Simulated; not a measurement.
# Mg/GaN/Mg: the effect of an inserted layer, part 6 of 6

Aim: how does a layer inserted at one face change the conductance of Mg/GaN/Mg? Both electrodes are Mg hcp(0001); the barrier is GaN wurtzite(0001) (whole bilayers). In the first transport cell, after relaxation, the nearest pair of electrode and barrier is Mg–N at 2.45 Å, at a slant, at the lower face and Mg–Ga at 2.99 Å, at a slant, at the upper one. Added layers are forced onto the same net, whatever their own spacing. All share a net of side 3.22 Å, which strains the lower electrode by +0.9 % and the barrier by +0.0 %, against typed lattice constants near PBE's. The first steps treat the bulk electrodes alone.

PBE DFT, plane waves, PAW files (the session's first sound run).

So far, transmission at the Fermi level (a spin, zone mean): step 4 (transmission over a wide range of energy, inserted clean, atomic planes in the …) 0.0192; step 5 (conductance on a fine mesh, inserted clean, atomic planes in the barrier 8) 0.0192; step 7 (T(E) of the junction, inserted 1 monolayer of Pd at the left face, gap between …) 0.00655; step 8 (conductance, inserted 1 monolayer of Pd at the left face, gap between the …) 0.00647. Also channels of the lower lead: step 4 0.882; step 5 0.901.

### Step 9. Relaxing the interfaces, 17 atoms, inserted 1 monolayer of Pt at the left face

This step: PBE DFT, plane waves, PAW files.

System of this step: Mg/1 monolayer of Pt/GaN/Mg. The cell holds 17 atoms: 8 Mg, 1 Pt, 4 N and 4 Ga. Cell: a = 3.220 Å, b = 3.220 Å, c = 45.123 Å, α = 90.0°, β = 90.0°, γ = 120.0°. Vacuum lies along c.

The new interface needs a relaxation of its own, since bond lengths at the faces set the dipole and the overlap. A short slab in vacuum serves: only the barrier and the layers next to it are taken over, and later cells can add or drop layers in the barrier's middle. The dipole correction removes the field that unlike faces would set up across the vacuum.

Input file input.yaml:

```yaml
crystal:
  lattice:
    - [3.22, 0.0, 0.0]
    - [-1.61, 2.7886018002, 0.0]
    - [0.0, 0.0, 45.1228157995]
  atoms:
    - { symbol: Mg, position: [0.33333333, 0.66666667, 0.1772939002] }
    - { symbol: Mg, position: [0.0, 0.0, 0.2344250185] }
    - { symbol: Mg, position: [0.33333333, 0.66666667, 0.2915561368] }
    - { symbol: Mg, position: [0.0, 0.0, 0.3486872551] }
    - { symbol: Pt, position: [0.33333333, 0.66666667, 0.3956798944] }
    - { symbol: "N", position: [0.66666667, 0.33333333, 0.4200578057] }
    - { symbol: Ga, position: [0.0, 0.0, 0.4343414887] }
    - { symbol: "N", position: [0.0, 0.0, 0.478121558] }
    - { symbol: Ga, position: [0.66666667, 0.33333333, 0.492405241] }
    - { symbol: "N", position: [0.66666667, 0.33333333, 0.5361853103] }
    - { symbol: Ga, position: [0.0, 0.0, 0.5504689933] }
    - { symbol: "N", position: [0.0, 0.0, 0.5942490626] }
    - { symbol: Ga, position: [0.66666667, 0.33333333, 0.6085327456] }
    - { symbol: Mg, position: [0.0, 0.0, 0.6513127449] }
    - { symbol: Mg, position: [0.33333333, 0.66666667, 0.7084438632] }
    - { symbol: Mg, position: [0.0, 0.0, 0.7655749815] }
    - { symbol: Mg, position: [0.33333333, 0.66666667, 0.8227060998] }
kpoints:
  mp_grid: { grid: [8, 8, 1] }
scf:
  occupations: { method: fermi_dirac, width: 0.1 }
  max_iter: 150
hamiltonian:
  xc: pbe
efield:
  axis: 3
  dipole_correction: true
relax:
  f_tol: 0.04
  max_steps: 60
output:
  forces: true
```

Started as:

```bash
$ dft run input.yaml --threads 4 --pin off --max-ram 10240MiB --backend cpu --events-out ev --progress --plain --runs-dir out
```

Numbers of over 12 decimals in the logs are rounded to 6 here.

What it wrote:

```text
[...]
Crystal: 17 atoms, lattice volume = 405.171 Å³
Basis set: ecut = 420 eV, 8047 PW (Γ), exchange–correlation on 48×48×640 points (8 copies of the dense FFT grid, shifted against one another)
Bands: 102, of which v1, the nominal top of the filled ones, is band 85 counted from 1 (84 counted from 0)
Symmetry: 6 space group operations
[...]
- { symbol: N, position: [2.3876728573228098e-17, 1.9592171018235222e-17, 0.597040] }
    - { symbol: Ga, position: [0.666667, 0.333333, 0.611688] }
    - { symbol: Mg, position: [4.687508249839333e-17, 1.9592171018235222e-17, 0.664038] }
    - { symbol: Mg, position: [0.333333, 0.666667, 0.722296] }
    - { symbol: Mg, position: [4.9752320172922035e-17, 1.9592171018235222e-17, 0.779543] }
    - { symbol: Mg, position: [0.333333, 0.666667, 0.837061] }
[key lines of the parts left out:]
SCF converged after 6 iterations
Free energy (F): -44582.697594 eV
Fermi energy:    4.651766 eV
Dipole field:    D = 0.000372 V/Å  (p = 0.000833 e·Å, saw-weighted, corrected)
Work function:   Φ+ = 3.7764 eV (in doubt: plateau slope 1.2e-2 eV/Å)   Φ− = 3.7930 eV (in doubt: plateau slope 1.3e-2 eV/Å)
```

Run time: 87 s. Hardware: 4 threads of Arm Neoverse V1, shared host; peak memory 1.3 GiB; 5.7 min of CPU time.

Step by step:

```
step  energy less that of the first step (eV)  largest force component (eV/Å)
   1                                   0.0000                          5.8761
   2                                  -1.2719                          3.7111
   3                                  -1.9971                          1.3405
   4                                  -2.3301                          0.3572
   5                                  -2.4807                          0.1363
   6                                  -2.5438                          0.1237
   7                                  -2.5599                          0.4394
   8                                  -2.5708                          0.0385
   9                                  -2.5708                          0.0369
```

Forces are held to the 6 operations that the run works with; a distortion that breaks them can't arise in this run.

The atoms that moved most (Å):

```
atom     dx     dy      dz  length
 Pt5  0.000  0.000  -0.857   0.857
 Mg1  0.000  0.000  -0.684   0.684
 Mg3  0.000  0.000  -0.678   0.678
 Mg2  0.000  0.000  -0.664   0.664
Mg17  0.000  0.000   0.648   0.648
Mg16  0.000  0.000   0.630   0.630
Mg15  0.000  0.000   0.625   0.625
Mg14  0.000  0.000   0.574   0.574
```

The largest force component on a free atom ends at 0.037 eV/Å. At one or more of this run's solves the program warned of density in the dipole ramp over its bound, where dipole, forces and levels can be off.

### Step 10. T(E) of the junction, inserted 1 monolayer of Pt at the left face, gap between the electrodes 14.8 Å

This step: PBE DFT, plane waves, PAW files; ballistic transmission by layer matching between semi-infinite leads.

System of this step: Mg/1 monolayer of Pt/GaN/Mg. The cell holds 31 atoms: 22 Mg, 1 Pt, 4 N and 4 Ga. Cell: a = 3.220 Å, b = 3.220 Å, c = 80.475 Å, α = 90.0°, β = 90.0°, γ = 120.0°. Regions: left electrode, 11 atoms (11 Mg); barrier, 9 atoms (1 Pt, 4 N and 4 Ga); right electrode, 11 atoms (11 Mg). Vacuum lies along c.

A wide window again for the changed junction, to set beside the clean one.

Input file input.yaml:

```yaml
crystal:
  lattice:
    - [3.22, 0.0, 0.0]
    - [-1.61, 2.7886018002, 0.0]
    - [0.0, 0.0, 80.4754806975]
  atoms:
    - { symbol: Mg, position: [0.0, 0.0, 0.0869830157] }
    - { symbol: Mg, position: [0.33333333, 0.66666667, 0.1189880052] }
    - { symbol: Mg, position: [0.0, 0.0, 0.1509929948] }
    - { symbol: Mg, position: [0.33333333, 0.66666667, 0.1829979843] }
    - { symbol: Mg, position: [0.0, 0.0, 0.2150029739] }
    - { symbol: Mg, position: [0.33333333, 0.66666667, 0.2470079634] }
    - { symbol: Mg, position: [0.0, 0.0, 0.279012953] }
    - { symbol: Mg, position: [0.33333333, 0.66666667, 0.3110179425] }
    - { symbol: Mg, position: [0.0, 0.0, 0.3430229321] }
    - { symbol: Mg, position: [0.33333333, 0.66666667, 0.3750279216] }
    - { symbol: Mg, position: [0.0, 0.0, 0.4084452572] }
    - { symbol: Pt, position: [0.33333333, 0.66666667, 0.4311919041] }
    - { symbol: "N", position: [0.66666667, 0.33333333, 0.4578118974] }
    - { symbol: Ga, position: [0.0, 0.0, 0.4644687394] }
    - { symbol: "N", position: [0.0, 0.0, 0.4898017319] }
    - { symbol: Ga, position: [0.66666667, 0.33333333, 0.4971489648] }
    - { symbol: "N", position: [0.66666667, 0.33333333, 0.5222482152] }
    - { symbol: Ga, position: [0.0, 0.0, 0.5296791266] }
    - { symbol: "N", position: [0.0, 0.0, 0.5547410004] }
    - { symbol: Ga, position: [0.66666667, 0.33333333, 0.5629539705] }
    - { symbol: Mg, position: [0.0, 0.0, 0.5923068972] }
    - { symbol: Mg, position: [0.33333333, 0.66666667, 0.6249720784] }
    - { symbol: Mg, position: [0.0, 0.0, 0.6569770679] }
    - { symbol: Mg, position: [0.33333333, 0.66666667, 0.6889820575] }
    - { symbol: Mg, position: [0.0, 0.0, 0.720987047] }
    - { symbol: Mg, position: [0.33333333, 0.66666667, 0.7529920366] }
    - { symbol: Mg, position: [0.0, 0.0, 0.7849970261] }
    - { symbol: Mg, position: [0.33333333, 0.66666667, 0.8170020157] }
    - { symbol: Mg, position: [0.0, 0.0, 0.8490070052] }
    - { symbol: Mg, position: [0.33333333, 0.66666667, 0.8810119948] }
    - { symbol: Mg, position: [0.0, 0.0, 0.9130169843] }
kpoints:
  mp_grid: { grid: [12, 12, 1] }
scf:
  occupations: { method: fermi_dirac, width: 0.1 }
  max_iter: 150
hamiltonian:
  xc: pbe
output:
  transmission:
    kmesh: [12, 12]
    e_range: [-2, 3]
    de: 0.1
    leads: [[4, 6], [25, 27]]
  dos: { projected: true, e_range: [-6, 5], de: 0.05 }
  write_potential: true
  write_density: true
  volumetric_format: npy
```

What it wrote:

```text
[...]
Crystal: 31 atoms, lattice volume = 722.613 Å³
Basis set: ecut = 420 eV, 14357 PW (Γ)
Bands: 186, of which v1, the nominal top of the filled ones, is band 155 counted from 1 (154 counted from 0)
Symmetry: 6 space group operations
[...]
k-points: 19 of 144 (time reversal used)
[...]
--- Transmission ---
  basis      : 85 plane waves across, 71 finite elements along
  points     : 19, standing for a mesh of 12 x 12
[...]
channels       : 8.819444e-1 a spin
[...]
slowest decay  : 0.0170 /Å at (0.2500, 0.0000)
[...]
channels       : 8.819444e-1 a spin
[...]
slowest decay  : 0.0170 /Å at (0.2500, 0.0000)
  junction   : crystal 0 to crystal 1, 20.47 to 58.61 Å
    transmission   : 1.157427e-2 a spin
[...]
[key lines of the parts left out:]
SCF converged after 10 iterations
Free energy (F): -71516.009833 eV
Fermi energy:    5.161134 eV
```

Run time: 3.7 min. Hardware: 4 threads; peak memory 4.3 GiB; 14 min of CPU time.

At the Fermi level the transmission is 0.012, as a zone mean for one spin on this coarse mesh. In the worse lead the potential repeats within 25.2 meV, which the program flags as too much for a lead, so G carries that doubt.

### Step 11. Conductance, inserted 1 monolayer of Pt at the left face, gap between the electrodes 14.8 Å

The conductance of the changed junction, on the mesh and energies of the first conductance run.

Changes to input.yaml since step 10:

```diff
@@ -46,9 +46,5 @@
   transmission:
-    kmesh: [12, 12]
-    e_range: [-2, 3]
-    de: 0.1
+    kmesh: [30, 30]
+    e_range: [-0.26, 0.27]
+    de: 0.0375
     leads: [[4, 6], [25, 27]]
-  dos: { projected: true, e_range: [-6, 5], de: 0.05 }
-  write_potential: true
-  write_density: true
-  volumetric_format: npy
```

What it wrote:

```text
[...]
Crystal: 31 atoms, lattice volume = 722.613 Å³
Basis set: ecut = 420 eV, 14357 PW (Γ)
Bands: 186, of which v1, the nominal top of the filled ones, is band 155 counted from 1 (154 counted from 0)
Symmetry: 6 space group operations
[...]
k-points: 19 of 144 (time reversal used)
[...]
channels       : 9.011111e-1 a spin
[...]
slowest decay  : 0.0130 /Å at (0.2333, 0.1000)
[...]
filled         : 33.7 meV under the level at which it is neutral
    channels       : 9.011111e-1 a spin
[...]
slowest decay  : 0.0122 /Å at (0.2333, 0.1000)
  junction   : crystal 0 to crystal 1, 20.47 to 58.61 Å
    transmission   : 1.108930e-2 a spin
[...]
resistance     : 1.0313e-1 Ω µm² beyond half of each lead's own
[key lines of the parts left out:]
SCF converged after 10 iterations
Free energy (F): -71516.009833 eV
Fermi energy:    5.161134 eV
```

The job ended after 5.5 min (4 threads; peak memory 3.7 GiB).

G = 9.6e12 S/m² (1/G = 0.104 Ω µm²), 0.58 times the clean junction. The largest error estimate is 11 %, from the leads' potential steps. In the worse lead the potential repeats within 25.2 meV, which the program flags as too much for a lead, so G carries that doubt.

### Step 12. The runs side by side

This step: Conductance with and without an inserted layer.

No new run: the results side by side.

Ladder, by row:

```
                             level        run  G (S/m²)  resistance beyond half of each lead's own (Ω µm²)  core seconds
                             clean  converged   1.65e13                                             0.0593         961.8
1 monolayer of Pd at the left face  converged   5.70e12                                             0.1741          1069
1 monolayer of Pt at the left face  converged   9.58e12                                             0.1031          1064
```

### Step 13. A check of the settings

This step: PBE DFT, plane waves, PAW files; ballistic transmission by layer matching between semi-infinite leads; changed: basis.xc_grid = 4, scf.mixing.preconditioner = "ldos", basis.ecutwfc = "350 eV".

System of this step: Mg/GaN/Mg. The cell holds 30 atoms: 22 Mg, 4 N and 4 Ga. Its edges and angles: a = 3.220 Å, b = 3.220 Å, c = 78.140 Å, α = 90.0°, β = 90.0°, γ = 120.0°. Regions: left electrode, 11 atoms (11 Mg); barrier, 8 atoms (4 N and 4 Ga); right electrode, 11 atoms (11 Mg). Vacuum lies along c.

This run repeats an earlier one, its twin (the spectrum run, 8 atomic planes between the electrodes, clean), with three settings changed (scf.mixing.preconditioner, basis.xc_grid, basis.ecutwfc; files written aside). It is meant to test whether the numerical route changes the result or only the time and whether the cutoff is converged. Where the input is shown as a difference, that is against the step before, not the twin.

Input file input.yaml:

```yaml
crystal:
  lattice:
    - [3.22, 0.0, 0.0]
    - [-1.61, 2.7886018002, 0.0]
    - [0.0, 0.0, 78.139562572]
  atoms:
    - { symbol: Mg, position: [0.0, 0.0, 0.0895833016] }
    - { symbol: Mg, position: [0.33333333, 0.66666667, 0.122545054] }
    - { symbol: Mg, position: [0.0, 0.0, 0.1555068065] }
    - { symbol: Mg, position: [0.33333333, 0.66666667, 0.188468559] }
    - { symbol: Mg, position: [0.0, 0.0, 0.2214303114] }
    - { symbol: Mg, position: [0.33333333, 0.66666667, 0.2543920639] }
    - { symbol: Mg, position: [0.0, 0.0, 0.2873538163] }
    - { symbol: Mg, position: [0.33333333, 0.66666667, 0.3203155688] }
    - { symbol: Mg, position: [0.0, 0.0, 0.3532773213] }
    - { symbol: Mg, position: [0.33333333, 0.66666667, 0.3862390737] }
    - { symbol: Mg, position: [0.0, 0.0, 0.4183913122] }
    - { symbol: "N", position: [0.33333333, 0.66666667, 0.4387499197] }
    - { symbol: Ga, position: [0.66666667, 0.33333333, 0.4489064651] }
    - { symbol: "N", position: [0.66666667, 0.33333333, 0.4737543207] }
    - { symbol: Ga, position: [0.33333333, 0.66666667, 0.4824899557] }
    - { symbol: "N", position: [0.33333333, 0.66666667, 0.5073718352] }
    - { symbol: Ga, position: [0.66666667, 0.33333333, 0.516133048] }
    - { symbol: "N", position: [0.66666667, 0.33333333, 0.5410613665] }
    - { symbol: Ga, position: [0.33333333, 0.66666667, 0.5505300572] }
    - { symbol: Mg, position: [0.66666667, 0.33333333, 0.5805105368] }
    - { symbol: Mg, position: [0.0, 0.0, 0.6137609263] }
    - { symbol: Mg, position: [0.66666667, 0.33333333, 0.6467226787] }
    - { symbol: Mg, position: [0.0, 0.0, 0.6796844312] }
    - { symbol: Mg, position: [0.66666667, 0.33333333, 0.7126461837] }
    - { symbol: Mg, position: [0.0, 0.0, 0.7456079361] }
    - { symbol: Mg, position: [0.66666667, 0.33333333, 0.7785696886] }
    - { symbol: Mg, position: [0.0, 0.0, 0.811531441] }
    - { symbol: Mg, position: [0.66666667, 0.33333333, 0.8444931935] }
    - { symbol: Mg, position: [0.0, 0.0, 0.877454946] }
    - { symbol: Mg, position: [0.66666667, 0.33333333, 0.9104166984] }
kpoints:
  mp_grid: { grid: [12, 12, 1] }
scf:
  occupations: { method: fermi_dirac, width: 0.1 }
  max_iter: 150
  mixing: { preconditioner: ldos }
hamiltonian:
  xc: pbe
output:
  transmission:
    kmesh: [12, 12]
    e_range: [-4, 2]
    de: 0.1
    leads: [[4, 6], [24, 26]]
  dos: { projected: true, e_range: [-6, 5], de: 0.05 }
  write_potential: true
  write_density: true
  volumetric_format: npy
basis:
  xc_grid: 4
  ecutwfc: "350 eV"
```

What it wrote:

```text
Warning: basis.ecutwfc = 350 eV is below the records' recommended 420 eV, and the density's cutoff is lower with it unless basis.ecutrho_ratio is high enough to keep the records' density cutoff: compare with a run at a higher cutoff
[...]
Crystal: 30 atoms, lattice volume = 701.638 Å³
Basis set: ecut = 350 eV, 10295 PW (Γ), exchange–correlation on 80×80×1920 points (64 copies of the dense FFT grid, shifted against one another)
Bands: 176, of which v1, the nominal top of the filled ones, is band 146 counted from 1 (145 counted from 0)
Symmetry: 6 space group operations
[...]
k-points: 19 of 144 (time reversal used)
[...]
SCF iter   1: F=—  HF=-58993.976877 eV  |F-HF|=—  |Δ(HF+E_count)|=         —  Δρ=3.49e-3  dr2=2.72e1  ethr=1.77e-3  ⟨swp⟩=8.2  Hψ=13627  notcnv=0  defer=120
[...]
SCF iter  10: F=-58993.836905 eV  HF=-58993.836905 eV  |F-HF|=1.98e-8  |Δ(HF+E_count)|=   1.62e-9  Δρ=1.18e-6  dr2=3.10e-8  ethr=3.42e-11  ⟨swp⟩=14.2  Hψ=10702  notcnv=0
SCF 1 converged in 10 iterations: F = -58993.836905 eV  dr2 = 3.10e-8
[...]
transmission: 135 of 1349 steps passed
transmission: 271 of 1349 steps passed
[...]
transmission: 1349 of 1349 steps passed
[...]
SCF converged after 10 iterations
Free energy (F): -58993.836905 eV
[...]
Internal energy: -58993.493500 eV  (E = F + TS)
E sigma→0 (E₀):  -58993.665202 eV
Entropy (-TS):   -0.343405 eV (-11.447 meV/atom)
Fermi energy:    5.053311 eV
[...]
--- Band table (eV; the first three rows and the last of 19) ---
  k-point 0: bands = [... 142 lower, 3.1447, 3.3021, 3.3021, 3.5000, 3.6702, 4.3367, 4.6889, 5.0221, ... 26 higher]
  k-point 1: bands = [... 142 lower, 2.9530, 3.2253, 3.2907, 3.6482, 3.8074, 4.5887, 4.8351, 5.2826, ... 26 higher]
  k-point 2: bands = [... 142 lower, 3.0174, 3.2219, 3.5888, 4.0192, 4.1465, 5.0196, 5.2100, 5.8275, ... 26 higher]
  k-point 18: bands = [... 142 lower, 4.8406, 4.9139, 4.9346, 4.9814, 5.0250, 5.0389, 5.1343, 5.1393, ... 26 higher]
--- Transmission ---
  basis      : 61 plane waves across, 71 finite elements along
  points     : 19, standing for a mesh of 12 x 12
[...]
channels       : 8.819444e-1 a spin
[...]
slowest decay  : 0.0172 /Å at (0.2500, 0.0000)
[...]
channels       : 8.819444e-1 a spin
[...]
slowest decay  : 0.0167 /Å at (0.2500, 0.0000)
  junction   : crystal 0 to crystal 1, 19.29 to 55.10 Å
    transmission   : 1.923585e-2 a spin
[...]
```

Wall time 2.6 min (4 threads); peak memory 3.5 GiB; 10 min of CPU time.

This number moved little. The transmission at the Fermi level, both spins, is 0.0385 against 0.0383 in the twin: no change within 1 %, at 0.76 times the CPU time.

The two runs compared:

```
                                           quantity   this run  sound run  difference
                                   free energy (eV)  -58993.84  -58994.13       0.289
                                  Fermi energy (eV)     5.0533     5.0534     -5.0e-5
transmission at the Fermi level (a spin, zone mean)   0.019236   0.019168      6.7e-5
```

### Step 14. Results

```json
{
 "conductance, clean": "1.6e13 S/m²",
 "conductance, 1 monolayer of Pd at the left face": "5.7e12 S/m²",
 "conductance, 1 monolayer of Pt at the left face": "9.6e12 S/m²"
}
```

What this shows: With 1 monolayer of Pd at the left face the conductance is 0.35 times that of the clean junction. With 1 monolayer of Pt at the left face the conductance is 0.58 times that of the clean junction. The program's largest error estimate on these conductances is 12 %, from the leads' potential steps. In 3 of these 3 runs a lead's potential steps by more than 25 meV, which the program flags as too much. No spin-orbit coupling, phonons, disorder or image charges enter; the interfaces are ordered, one cell wide and lattice-matched by strain. Semilocal gaps are too small, which can bring a band edge of the barrier nearer to the Fermi level than it is.

[Logs are printed without paths, hosts, clocks, repeated set-up lines and the standing remarks that a program may print on its own settings, such as how far it seeks lower states.]

[Hosts, paths, dates, database ids (printed as entryN), source tags and the programs' standing remarks are cut or masked in the printed files.]
